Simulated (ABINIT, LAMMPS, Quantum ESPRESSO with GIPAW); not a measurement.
# Separating shift and quadrupolar coupling in 17O MQMAS of a model amorphous boron-doped silica

The model is an amorphous boron-doped silica of 44 atoms, Si13B2O29, relaxed by DFT; shifts by GIPAW (PBE, against liquid water), field gradients by PAW. The triple-quantum MAS spectrum is simulated at 9.4 T (54.3 MHz, spin 5/2), sheared, with both axes in ppm so that δ_F1 = δ_iso − (10/17) δ_QIS and the centre of gravity δ_F2 = δ_iso + δ_QIS.

| ridge | atoms | δ_F1 (ppm) | δ_F2 (ppm) |
| --- | --- | --- | --- |
| 1 | 1 | 117.47 | 12.16 |
| 2 | 1 | 117.10 | 7.49 |
| 3 | 1 | 113.37 | 14.58 |
| 4 | 1 | 113.19 | -5.86 |
| 5 | 1 | 108.24 | -8.42 |
| 6 | 1 | 101.77 | 35.20 |
| 7 | 1 | 96.17 | -35.93 |
| 8 | 1 | 93.74 | -13.10 |
| 9 | 1 | 89.58 | -7.69 |
| 10 | 1 | 86.96 | -26.23 |
| 11 | 1 | 86.65 | -5.40 |
| 12 | 1 | 85.63 | -17.66 |
| 13 | 1 | 85.61 | -13.31 |
| 14 | 1 | 85.03 | -25.90 |
| 15 | 1 | 84.53 | -9.84 |
| 16 | 1 | 84.08 | -34.71 |
| 17 | 1 | 81.21 | -36.71 |
| 18 | 1 | 81.09 | -7.11 |
| 19 | 1 | 80.79 | 14.42 |
| 20 | 1 | 80.30 | -22.11 |
| 21 | 1 | 79.93 | -11.40 |
| 22 | 1 | 79.18 | -18.51 |
| 23 | 1 | 77.62 | -2.28 |
| 24 | 1 | 76.22 | -32.37 |
| 25 | 1 | 75.11 | -28.40 |
| 26 | 1 | 74.43 | -3.61 |
| 27 | 1 | 74.20 | 2.11 |
| 28 | 1 | 73.91 | -4.47 |
| 29 | 1 | 71.00 | -29.03 |

Q: What are the isotropic shift and the quadrupolar product behind each ridge?

δ_iso = (17 δ_F1 + 10 δ_F2) / 27 and δ_QIS = (17/27)(δ_F2 − δ_F1) = −6000 (P_Q/ν0)² ppm, with P_Q = |C_Q| (1 + η²/3)^½.

| ridge | δ_iso (ppm) | P_Q (MHz) | surroundings in the model | mean bond (Å) | bridge angle (°) |
| --- | --- | --- | --- | --- | --- |
| 1 | 78.5 | 5.71 | bridging B-O-Si | 1.521 | 137 |
| 2 | 76.5 | 5.82 | bridging B-O-Si | 1.492 | 149 |
| 3 | 76.8 | 5.53 | bridging B-O-Si | 1.511 | 117 |
| 4 | 69.1 | 6.07 | bridging B-O-Si | 1.498 | 121 |
| 5 | 65.0 | 6.01 | bridging B-O-Si | 1.508 | 132 |
| 6 | 77.1 | 4.54 | bridging B-O-Si | 1.500 | 122 |
| 7 | 47.2 | 6.39 | bridging Si-O-Si | 1.644 | 152 |
| 8 | 54.2 | 5.75 | bridging Si-O-Si | 1.633 | 167 |
| 9 | 53.6 | 5.48 | bridging Si-O-Si | 1.652 | 132 |
| 10 | 45.0 | 5.92 | bridging Si-O-Si | 1.652 | 145 |
| 11 | 52.6 | 5.33 | bridging Si-O-Si | 1.641 | 140 |
| 12 | 47.4 | 5.65 | bridging Si-O-Si | 1.639 | 150 |
| 13 | 49.0 | 5.53 | bridging Si-O-Si | 1.645 | 128 |
| 14 | 43.9 | 5.86 | bridging Si-O-Si | 1.640 | 147 |
| 15 | 49.6 | 5.40 | bridging Si-O-Si | 1.630 | 137 |
| 16 | 40.1 | 6.06 | bridging Si-O-Si | 1.654 | 135 |
| 17 | 37.5 | 6.04 | bridging Si-O-Si | 1.635 | 158 |
| 18 | 48.4 | 5.22 | bridging Si-O-Si | 1.622 | 149 |
| 19 | 56.2 | 4.53 | bridging Si-O-Si | 1.624 | 126 |
| 20 | 42.4 | 5.63 | bridging Si-O-Si | 1.620 | 150 |
| 21 | 46.1 | 5.31 | bridging Si-O-Si | 1.635 | 135 |
| 22 | 43.0 | 5.50 | bridging Si-O-Si | 1.639 | 137 |
| 23 | 48.0 | 4.97 | bridging Si-O-Si | 1.619 | 144 |
| 24 | 36.0 | 5.79 | bridging Si-O-Si | 1.643 | 137 |
| 25 | 36.8 | 5.66 | bridging Si-O-Si | 1.620 | 156 |
| 26 | 45.5 | 4.91 | bridging Si-O-Si | 1.628 | 128 |
| 27 | 47.5 | 4.72 | bridging Si-O-Si | 1.628 | 126 |
| 28 | 44.9 | 4.92 | bridging Si-O-Si | 1.616 | 142 |
| 29 | 34.0 | 5.56 | bridging Si-O-Si | 1.635 | 142 |

The last columns come from the model and can't be read from the spectrum alone. By surroundings the 17O shifts are bridging B-O-Si: 65.0 to 78.5; bridging Si-O-Si: 34.0 to 56.2 ppm. The shares of structural units belong to this one small cell, cooled at 20 K/ps, and are not those of a real glass. In tests on quartz and corundum these datasets gave field gradients at O and Al 7 to 9 % below those of a second PAW code. The response used a single k-point, (¼, ¼, ¼). In tests on three oxide cells of about 25 atoms that left errors of 1 to 3.5 ppm on Si and Al, under 1 ppm on B, Li and H and 5 to 12 ppm on O (r.m.s., against a shifted 2×2×2 mesh); other nuclei were not tested. Spans missed by up to 10 ppm on Si and Al and by tens of ppm on O, so none are given for anions. The reference line of 17O has a scatter of 5.2 ppm. gipaw.x counted a few levels as not converged, no more than the empty bands of the run.

Measured cost of this study's runs, whether or not they are used above (PBE, Si13B2O29, 44 atoms), on shared hosts:

| program | run | k-mesh | cutoff | hardware | wall time |
| --- | --- | --- | --- | --- | --- |
| Quantum ESPRESSO's pw.x | SCF | 1×1×1 | 50 Ry | 8 MPI ranks of Arm Neoverse N1 | 3.4 min |
| Quantum ESPRESSO's gipaw.x | NMR shieldings | 1×1×1 | 50 Ry | 8 MPI ranks of Arm Neoverse N1 | 25 min |

Each time is that of one step. Some steps read the files of earlier runs, which need not all be listed here.

[Hosts, paths, dates, database ids (printed as entryN), source tags and the programs' standing remarks are cut or masked in the printed files.]

[Where a shifted k mesh is named, it is that of the shielding runs; field gradients and relaxations by the unnamed code can have run on the unshifted mesh.]

[This study's Quantum ESPRESSO runs used a patched development version (8.0dev).]
